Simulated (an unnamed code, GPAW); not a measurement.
# CN/Sc(0001): converging a work function

Aim: the settings at which the work function of CN/Sc(0001) stops moving.

Calculated with GPAW 26.7.0 and the unnamed code; unnamed-code plane waves; slab in vacuum with a dipole correction, relaxation, in the first sound run; inputs show where later runs differ.

Most raw output is cut from this account.

**1. The starting structure**

The cell holds 6 atoms: 4 Sc, 1 C and 1 N. Its edges and angles: a = 3.310 Å, b = 3.310 Å, c = 24.643 Å, α = 90.0°, β = 90.0°, γ = 60.0°. Vacuum lies along c.

**2. Relaxation**

The atoms are relaxed first, since the surface dipole, and with it the work function, follows the positions of the outer layers. The lowest 2 atoms are held at bulk positions and keep their forces.

Contents of input.yaml:

```yaml
crystal:
  lattice:
    - [3.31, 0.0, 0.0]
    - [1.655, 2.8665440865, 0.0]
    - [0.0, 0.0, 24.6432634744]
  atoms:
    - { symbol: Sc, position: [0.6666666667, 0.6666666667, 0.2840532873] }
    - { symbol: Sc, position: [0.0, 0.0, 0.3911036381] }
    - { symbol: Sc, position: [0.6666666667, 0.6666666667, 0.4981539889] }
    - { symbol: Sc, position: [0.0, 0.0, 0.6052043397] }
    - { symbol: C, position: [0.6666666667, 0.6666666667, 0.6680634443] }
    - { symbol: "N", position: [0.6666666667, 0.6666666667, 0.7159467127] }
kpoints:
  mp_grid: { grid: [11, 11, 1] }
hamiltonian:
  xc: pbe
scf:
  occupations: { method: fermi_dirac, width: 0.1 }
efield:
  axis: 3
  dipole_correction: true
  ramp_width: 0.05
relax:
  f_tol: 0.02
  max_steps: 60
  constraints: [{ sites: [0, 1] }]
output:
  write_potential: true
  write_density: true
  volumetric_format: npy
```

Started as:

```bash
$ dft run input.yaml --threads 2 --pin off --max-ram 4096MiB --backend cpu --events-out ev --progress --plain --runs-dir out
```

Wall time 44 s (2 threads of Arm Neoverse N1, shared host); peak memory 0.48 GiB.

This run has no spin polarisation although its electron count is odd.

Step by step:

| step | energy less that of the first step (eV) | largest force component (eV/Å) |
| --- | --- | --- |
| 1 | 0.0000 | 0.7752 |
| 2 | -0.0596 | 0.4777 |
| 3 | -0.0632 | 0.0698 |
| 4 | -0.0633 | 0.0053 |

Forces are held to the 6 operations that the run works with; a distortion that breaks them can't arise in this run.

The atoms that moved most (Å):

| atom | dx | dy | dz | length |
| --- | --- | --- | --- | --- |
| C5 | 0.000 | 0.000 | -0.158 | 0.158 |
| N6 | 0.000 | 0.000 | -0.157 | 0.157 |
| Sc3 | 0.000 | 0.000 | -0.045 | 0.045 |

The relaxed structure:

```xyz
6
Lattice="3.3100 0.0000 0.0000 1.6550 2.8665 0.0000 0.0000 0.0000 24.6433" Properties=species:S:1:pos:R:3
Sc    3.3100    1.9110    7.0000
Sc    0.0000    0.0000    9.6381
Sc    3.3100    1.9110   12.2314
Sc    0.0000    0.0000   14.9143
C     3.3100    1.9110   16.3053
N     3.3100    1.9110   17.4865
```

Numbers from this step:

| Quantity | Value |
| --- | --- |
| free energy | -9176.7830 eV |
| smearing term TS | 0.2815 eV |
| symmetry operations | 6 |
| upper work function | 7.429 eV |
| lower work function | 3.647 eV |
| dipole along the normal | -0.1983 e·Å |
| dipole field | -0.1535 V/Å |
| vacuum level above | 9.015 eV |
| vacuum level below | 5.232 eV |

The electrostatic potential energy of an electron (with the applied field's), less the Fermi level, planar mean oscillates, so the rows of the table below give means over windows of 1 Å about each position, cut where the curve ends. Its maxima inside the range that stand out by 2 % of the span (Å: eV): 8.4: 0.913, 11.0: 0.646, 13.6: 1.09, 15.7: -4.77, 17.0: -0.0382, 24.0: 7.43. Its minima: 7.0: -13.4, 9.6: -12.8, 12.2: -12.9, 14.9: -13.4, 16.3: -6.72, 17.4: -3.40.

Table of electrostatic potential energy of an electron (with the applied field's), less the Fermi level, planar mean by z; means over each step:

| z (Å) | electrostatic potential energy of an electron (with the applied field's), less the Fermi level, planar mean (eV) |
| --- | --- |
| 0 | 4.76 |
| 1 | 3.68 |
| 2 | 3.64 |
| 3 | 3.63 |
| 4 | 3.53 |
| 5 | 2.79 |
| 6 | -1.86 |
| 7 | -11.1 |
| 8 | -1.35 |
| 9 | -5.17 |
| 10 | -8.56 |
| 11 | -0.460 |
| 12 | -9.77 |
| 13 | -3.57 |
| 14 | -2.06 |
| 15 | -11.0 |
| 16 | -5.77 |
| 17 | -1.91 |
| 18 | 2.50 |
| 19 | 7.27 |
| 20 | 7.43 |
| 21 | 7.43 |
| 22 | 7.43 |
| 23 | 7.43 |
| 24 | 7.08 |

The valence density, planar mean by z:

z (Å), valence density, planar mean (e/Å³) and a bar:
```
      2.0       0.00 
      2.5       0.00 
      3.0       0.00 
      3.5       0.00 
      4.0       0.00 
      4.5       0.01 
      5.0       0.02 
      5.5       0.03 #
      6.0       0.09 ###
      6.5       0.50 ###############
      7.0       1.01 ##############################
      7.5       0.51 ###############
      8.0       0.14 ####
      8.5       0.12 ####
      9.0       0.33 ##########
      9.5       0.96 ############################
     10.0       0.71 #####################
     10.5       0.17 #####
     11.0       0.12 ####
     11.5       0.24 #######
     12.0       0.88 ##########################
     12.5       0.83 #########################
     13.0       0.21 ######
     13.5       0.12 ###
     14.0       0.15 #####
     14.5       0.63 ###################
     15.0       0.99 #############################
     15.5       0.48 ##############
     16.0       0.36 ###########
     16.5       0.37 ###########
     17.0       0.42 ############
     17.5       0.46 ##############
     18.0       0.25 #######
     18.5       0.05 #
     19.0       0.01 
     19.5       0.00 
     20.0       0.00 
     20.5       0.00
```

The relaxation lowered the energy of the cell by 0.0633 eV.

**3. The slab's potential**

With the geometry fixed, the planar mean of the potential gives the vacuum level on each side.

This step: GPAW, PAW setups; slab in vacuum (GPAW 26.7.0).

Contents of run.py:

```python
import json
import numpy as np
from ase import Atoms
from gpaw import GPAW, PW

slab = Atoms(
    ['Sc', 'Sc', 'Sc', 'Sc', 'C', 'N'],
    positions=[
        [3.31000, 1.91103, 7.00000],
        [-0.00000, -0.00000, 9.63807],
        [3.31000, 1.91103, 12.23137],
        [-0.00000, -0.00000, 14.91428],
        [3.31000, 1.91103, 16.30532],
        [3.31000, 1.91103, 17.48652]],
    cell=[[3.31, 0.0, 0.0], [1.655, 2.86654, 0.0], [0.0, 0.0, 24.64326]],
    pbc=[True, True, False])

slab.calc = GPAW(mode=PW(500), xc='PBE', kpts={'size': (11, 11, 1), 'gamma': True},
                 occupations={'name': 'fermi-dirac', 'width': 0.1}, nbands='140%',
                 convergence={'density': 1e-05}, maxiter=200,
                 poissonsolver={'dipolelayer': 'xy'},
                 symmetry={'tolerance': 1e-3}, txt='slab.txt')
result = {}
energy = slab.get_potential_energy()
fermi = slab.calc.get_fermi_level()
v = slab.calc.get_electrostatic_potential().mean((0, 1)) - fermi
n = slab.calc.get_pseudo_density().mean((0, 1))
L = slab.cell[2, 2]
z = np.arange(len(v)) * L / len(v)
low, high = slab.positions[:, 2].min(), slab.positions[:, 2].max()
below, above = np.interp([low - 4.8, high + 4.8], z, v)
slopes = [np.interp(x, z, np.gradient(v, z)) for x in (low - 4.8, high + 4.8)]
eps = np.array([[slab.calc.get_eigenvalues(k, s) for k in range(len(slab.calc.get_ibz_k_points()))]
                for s in range(slab.calc.get_number_of_spins())]) - fermi
top, bottom = eps[eps < 0].max(), eps[eps > 0].min()
dipole = slab.get_dipole_moment()[2]
print(f'energy {energy:.4f} eV, Fermi level {fermi:.4f} eV, dipole {dipole:.5f} e A')
print(f'potential 4.8 A off the faces, from the Fermi level: lower {below:.4f} eV, upper {above:.4f} eV')
print(f'slope of the potential there: lower {slopes[0]:.5f}, upper {slopes[1]:.5f} eV/A')
print(f'nearest levels on the mesh: {top:.4f} and {bottom:.4f} eV')
print('magnetic moment', round(slab.get_magnetic_moment(), 3))
result.update(energy=energy, fermi=fermi, dipole=dipole, below=below, above=above, slopes=slopes, edges=[top, bottom],
              z=z.tolist(), v=v.tolist(), n=n.tolist(), positions=slab.positions.tolist(),
              forces=slab.get_forces(apply_constraint=False).tolist(), moments=slab.get_magnetic_moments().tolist())
json.dump(result, open('result.json', 'w'))
```

Started as:

```bash
$ OMP_NUM_THREADS=1 OPENBLAS_NUM_THREADS=2 python run.py
```

This step gave:

| Quantity | Value |
| --- | --- |
| dipole along the normal | -0.1955 e·Å |
| levels nearest the Fermi level on the mesh | -0.01682, 0.007732 eV from the Fermi level |
| upper work function | 7.367 eV |
| lower work function | 3.650 eV |

The electrostatic potential energy of an electron (without an applied field's), less the Fermi level, planar mean oscillates, so the rows of the table below give means over windows of 1 Å about each position, cut where the curve ends. Its maxima inside the range that stand out by 2 % of the span (Å: eV): 8.3: 0.913, 11.0: 0.642, 13.6: 1.10, 15.8: -4.35, 16.9: 0.540, 20.9: 7.37. Its minima: 7.0: -15.0, 9.6: -14.6, 12.2: -14.7, 14.9: -15.1, 16.3: -8.81, 17.5: -6.77.

Electrostatic potential energy of an electron (without an applied field's), less the Fermi level, planar mean against z; means over each step:

z (Å), electrostatic potential energy of an electron (without an applied field's), less the Fermi level, planar mean (eV) and a bar from the least value:
```
        0        4.4 #########################
        1        3.7 ########################
        2        3.7 ########################
        3        3.6 ########################
        4        3.5 ########################
        5        2.8 #######################
        6       -1.8 ################
        7      -12.1 
        8       -1.2 #################
        9       -5.3 ##########
       10       -9.2 ####
       11       -0.4 ##################
       12      -10.6 ##
       13       -3.6 #############
       14       -2.0 ################
       15      -12.0 
       16       -6.3 #########
       17       -2.4 ###############
       18        2.0 ######################
       19        7.2 ##############################
       20        7.4 ##############################
       21        7.4 ##############################
       22        7.4 ##############################
       23        7.4 ##############################
       24        7.2 ##############################
```

The pseudo valence density, planar mean oscillates, so the rows of the table below give means over windows of 2.6 Å about each position, cut where the curve ends. Its maxima inside the range that stand out by 2 % of the span (Å: e/Å³): 6.9: 1.17, 9.6: 1.19, 12.3: 1.14, 14.8: 1.14, 17.3: 0.462. Its minima: 8.3: 0.117, 11.0: 0.120, 13.5: 0.116, 15.8: 0.336.

Table of pseudo valence density, planar mean by z; means over each step:

| z (Å) | pseudo valence density, planar mean (e/Å³) |
| --- | --- |
| 1.30 | 2.4e-5 |
| 3.90 | 0.00449 |
| 6.50 | 0.413 |
| 9.10 | 0.445 |
| 11.70 | 0.445 |
| 14.30 | 0.452 |
| 16.90 | 0.374 |
| 19.50 | 0.0154 |
| 22.10 | 1.5e-6 |

Force by atom:

| atom | x (eV/Å) | y (eV/Å) | z (eV/Å) | size |
| --- | --- | --- | --- | --- |
| Sc1 | 0.000 | 0.000 | 0.251 | 0.251 |
| Sc2 | 0.000 | 0.000 | -0.244 | 0.244 |
| Sc3 | 0.000 | 0.000 | -0.004 | 0.004 |
| Sc4 | 0.000 | 0.000 | 0.015 | 0.015 |
| C5 | 0.000 | 0.000 | -0.337 | 0.337 |
| N6 | 0.000 | 0.000 | 0.383 | 0.383 |

The potential is flat to 0.006 eV/Å where it is read, so the vacuum is wide enough. The geometry is the other program's minimum; here the largest force on a free atom is 0.38 eV/Å.

**4. Cutoff 200**

The cutoff limits how sharply the smooth valence waves can vary, which tells mostly near the atoms.

run.py: that of step 3 with these lines changed.

```diff
@@ -17,3 +17,3 @@
 
-slab.calc = GPAW(mode=PW(500), xc='PBE', kpts={'size': (11, 11, 1), 'gamma': True},
+slab.calc = GPAW(mode=PW(200), xc='PBE', kpts={'size': (11, 11, 1), 'gamma': True},
                  occupations={'name': 'fermi-dirac', 'width': 0.1}, nbands='140%',
```

The run finished. A setting was moved off its sound value on purpose, so it serves as a test and not as the result.

The fault put into the input: a cutoff under that of the base run: the energy of the cell lies 17 eV from the base value (ecut = 200).

The two runs compared:

| quantity | this run | sound run | difference |
| --- | --- | --- | --- |
| dipole along the normal (e·Å) | -0.12629 | -0.19547 | 0.0692 |
| upper work function (eV) | 6.0121 | 7.3669 | -1.35 |
| lower work function (eV) | 3.6605 | 3.6503 | 0.0102 |

The two runs differ clearly in the dipole along the normal: -0.126 e·Å against -0.195 e·Å.

**5. Cutoff 300**

run.py: that of step 4 with these lines changed.

```diff
@@ -17,3 +17,3 @@
 
-slab.calc = GPAW(mode=PW(200), xc='PBE', kpts={'size': (11, 11, 1), 'gamma': True},
+slab.calc = GPAW(mode=PW(300), xc='PBE', kpts={'size': (11, 11, 1), 'gamma': True},
                  occupations={'name': 'fermi-dirac', 'width': 0.1}, nbands='140%',
```

The run finished. A setting was moved off its sound value on purpose, so it serves as a test and not as the result.

The fault put into the input: a cutoff under that of the base run: the energy of the cell lies 5.5 eV from the base value (ecut = 300).

Side by side:

| quantity | this run | sound run | difference |
| --- | --- | --- | --- |
| dipole along the normal (e·Å) | -0.16949 | -0.19547 | 0.0260 |
| upper work function (eV) | 6.8454 | 7.3669 | -0.522 |
| lower work function (eV) | 3.6603 | 3.6503 | 0.0100 |

The two runs differ clearly in the dipole along the normal: -0.169 e·Å against -0.195 e·Å.

**6. Cutoff 700: ecut = 700**

run.py: that of step 5 with these lines changed.

```diff
@@ -17,3 +17,3 @@
 
-slab.calc = GPAW(mode=PW(300), xc='PBE', kpts={'size': (11, 11, 1), 'gamma': True},
+slab.calc = GPAW(mode=PW(700), xc='PBE', kpts={'size': (11, 11, 1), 'gamma': True},
                  occupations={'name': 'fermi-dirac', 'width': 0.1}, nbands='140%',
```

Numbers from this step:

```
dipole along the normal                    : -0.1982 e·Å
levels nearest the Fermi level on the mesh : -0.01684, 0.007860 eV from the Fermi level
upper work function                        : 7.428 eV
lower work function                        : 3.648 eV
```

The electrostatic potential energy of an electron (without an applied field's), less the Fermi level, planar mean oscillates, so the rows of the table below give means over windows of 1 Å about each position, cut where the curve ends. Its maxima inside the range that stand out by 2 % of the span (Å: eV): 8.3: 0.931, 10.9: 0.656, 13.6: 1.10, 15.8: -4.35, 16.9: 0.573, 23.8: 7.43. Its minima: 7.0: -15.0, 9.6: -14.6, 12.2: -14.7, 14.9: -15.0, 16.2: -8.76, 17.5: -6.90.

Electrostatic potential energy of an electron (without an applied field's), less the Fermi level, planar mean against z; means over each step:

| z (Å) | electrostatic potential energy of an electron (without an applied field's), less the Fermi level, planar mean (eV) |
| --- | --- |
| 0 | 4.36 |
| 1 | 3.65 |
| 2 | 3.65 |
| 3 | 3.64 |
| 4 | 3.54 |
| 5 | 2.79 |
| 6 | -1.75 |
| 7 | -12.1 |
| 8 | -1.24 |
| 9 | -5.32 |
| 10 | -9.22 |
| 11 | -0.372 |
| 12 | -10.6 |
| 13 | -3.57 |
| 14 | -1.97 |
| 15 | -12.0 |
| 16 | -6.26 |
| 17 | -2.35 |
| 18 | 2.09 |
| 19 | 7.27 |
| 20 | 7.42 |
| 21 | 7.43 |
| 22 | 7.43 |
| 23 | 7.43 |
| 24 | 7.28 |

Table of pseudo valence density, planar mean by z:

| z (Å) | pseudo valence density, planar mean (e/Å³) |
| --- | --- |
| 2.5 | 1.0e-4 |
| 3.0 | 2.9e-4 |
| 3.5 | 8.2e-4 |
| 4.0 | 0.00226 |
| 4.5 | 0.00610 |
| 5.0 | 0.0152 |
| 5.5 | 0.0340 |
| 6.0 | 0.0857 |
| 6.5 | 0.422 |
| 7.0 | 1.16 |
| 7.5 | 0.434 |
| 8.0 | 0.136 |
| 8.5 | 0.122 |
| 9.0 | 0.282 |
| 9.5 | 1.06 |
| 10.0 | 0.653 |
| 10.5 | 0.164 |
| 11.0 | 0.121 |
| 11.5 | 0.221 |
| 12.0 | 0.918 |
| 12.5 | 0.839 |
| 13.0 | 0.196 |
| 13.5 | 0.116 |
| 14.0 | 0.148 |
| 14.5 | 0.557 |
| 15.0 | 1.13 |
| 15.5 | 0.417 |
| 16.0 | 0.361 |
| 16.5 | 0.368 |
| 17.0 | 0.422 |
| 17.5 | 0.451 |
| 18.0 | 0.251 |
| 18.5 | 0.0454 |
| 19.0 | 0.00724 |
| 19.5 | 0.00114 |
| 20.0 | 1.8e-4 |
| 20.5 | 2.8e-5 |

Force by atom:

| atom | x (eV/Å) | y (eV/Å) | z (eV/Å) | size |
| --- | --- | --- | --- | --- |
| Sc1 | 0.000 | 0.000 | 0.251 | 0.251 |
| Sc2 | 0.000 | 0.000 | -0.244 | 0.244 |
| Sc3 | 0.000 | 0.000 | -0.004 | 0.004 |
| Sc4 | 0.000 | 0.000 | 0.016 | 0.016 |
| C5 | 0.000 | 0.000 | -0.101 | 0.101 |
| N6 | 0.000 | 0.000 | 0.087 | 0.087 |

The upper face's work function is 7.428 eV, against 7.367 eV in the first plane-wave PBE run at this geometry.

**7. K mesh 4×4**

The mesh in the plane samples the bands: a metal's Fermi level needs it dense, and band edges must lie on it.

run.py: that of step 6 with these lines changed.

```diff
@@ -17,3 +17,3 @@
 
-slab.calc = GPAW(mode=PW(700), xc='PBE', kpts={'size': (11, 11, 1), 'gamma': True},
+slab.calc = GPAW(mode=PW(500), xc='PBE', kpts={'size': (4, 4, 1), 'gamma': True},
                  occupations={'name': 'fermi-dirac', 'width': 0.1}, nbands='140%',
```

The run finished with changed settings (kpts = [4, 4]); it serves as a test.

Side by side:

| quantity | this run | sound run | difference |
| --- | --- | --- | --- |
| dipole along the normal (e·Å) | -0.19033 | -0.19547 | 0.00513 |
| upper work function (eV) | 7.2774 | 7.3669 | -0.0895 |
| lower work function (eV) | 3.6587 | 3.6503 | 0.00841 |

The two runs differ clearly in the upper work function: 7.28 eV against 7.37 eV.

**8. K mesh 7×7**

run.py: that of step 7 with these lines changed.

```diff
@@ -17,3 +17,3 @@
 
-slab.calc = GPAW(mode=PW(500), xc='PBE', kpts={'size': (4, 4, 1), 'gamma': True},
+slab.calc = GPAW(mode=PW(500), xc='PBE', kpts={'size': (7, 7, 1), 'gamma': True},
                  occupations={'name': 'fermi-dirac', 'width': 0.1}, nbands='140%',
```

The run finished with changed settings (kpts = [7, 7]); it serves as a test.

Side by side:

| quantity | this run | sound run | difference |
| --- | --- | --- | --- |
| dipole along the normal (e·Å) | -0.19523 | -0.19547 | 2.4e-4 |
| upper work function (eV) | 7.3627 | 7.3669 | -0.00422 |
| lower work function (eV) | 3.6506 | 3.6503 | 2.7e-4 |

**9. K mesh 16×16: kpts = [16, 16]**

run.py: that of step 8 with these lines changed.

```diff
@@ -17,3 +17,3 @@
 
-slab.calc = GPAW(mode=PW(500), xc='PBE', kpts={'size': (7, 7, 1), 'gamma': True},
+slab.calc = GPAW(mode=PW(500), xc='PBE', kpts={'size': (16, 16, 1), 'gamma': True},
                  occupations={'name': 'fermi-dirac', 'width': 0.1}, nbands='140%',
```

Numbers from this step:

* dipole along the normal: -0.1955 e·Å
* levels nearest the Fermi level on the mesh: -1.98e-4, 0.009843 eV from the Fermi level
* upper work function: 7.367 eV
* lower work function: 3.650 eV

The electrostatic potential energy of an electron (without an applied field's), less the Fermi level, planar mean oscillates, so the rows of the table below give means over windows of 1 Å about each position, cut where the curve ends. Its maxima inside the range that stand out by 2 % of the span (Å: eV): 8.3: 0.913, 11.0: 0.642, 13.6: 1.10, 15.8: -4.35, 16.9: 0.540, 21.3: 7.37. Its minima: 7.0: -15.0, 9.6: -14.6, 12.2: -14.7, 14.9: -15.1, 16.3: -8.81, 17.5: -6.77.

The electrostatic potential energy of an electron (without an applied field's), less the Fermi level, planar mean by z; means over each step:

| z (Å) | electrostatic potential energy of an electron (without an applied field's), less the Fermi level, planar mean (eV) |
| --- | --- |
| 0 | 4.36 |
| 1 | 3.65 |
| 2 | 3.65 |
| 3 | 3.64 |
| 4 | 3.54 |
| 5 | 2.79 |
| 6 | -1.76 |
| 7 | -12.1 |
| 8 | -1.24 |
| 9 | -5.33 |
| 10 | -9.23 |
| 11 | -0.359 |
| 12 | -10.6 |
| 13 | -3.56 |
| 14 | -1.98 |
| 15 | -12.0 |
| 16 | -6.25 |
| 17 | -2.39 |
| 18 | 2.04 |
| 19 | 7.21 |
| 20 | 7.36 |
| 21 | 7.37 |
| 22 | 7.37 |
| 23 | 7.37 |
| 24 | 7.22 |

The upper face's work function is 7.367 eV, against 7.367 eV in the first plane-wave PBE run at this geometry.

[end of part 1 of 2]

[Logs are printed without paths, hosts, clocks, repeated set-up lines and the standing remarks that a program may print on its own settings, such as how far it seeks lower states.]

[Hosts, paths, dates, database ids (printed as entryN), source tags and the programs' standing remarks are cut or masked in the printed files.]
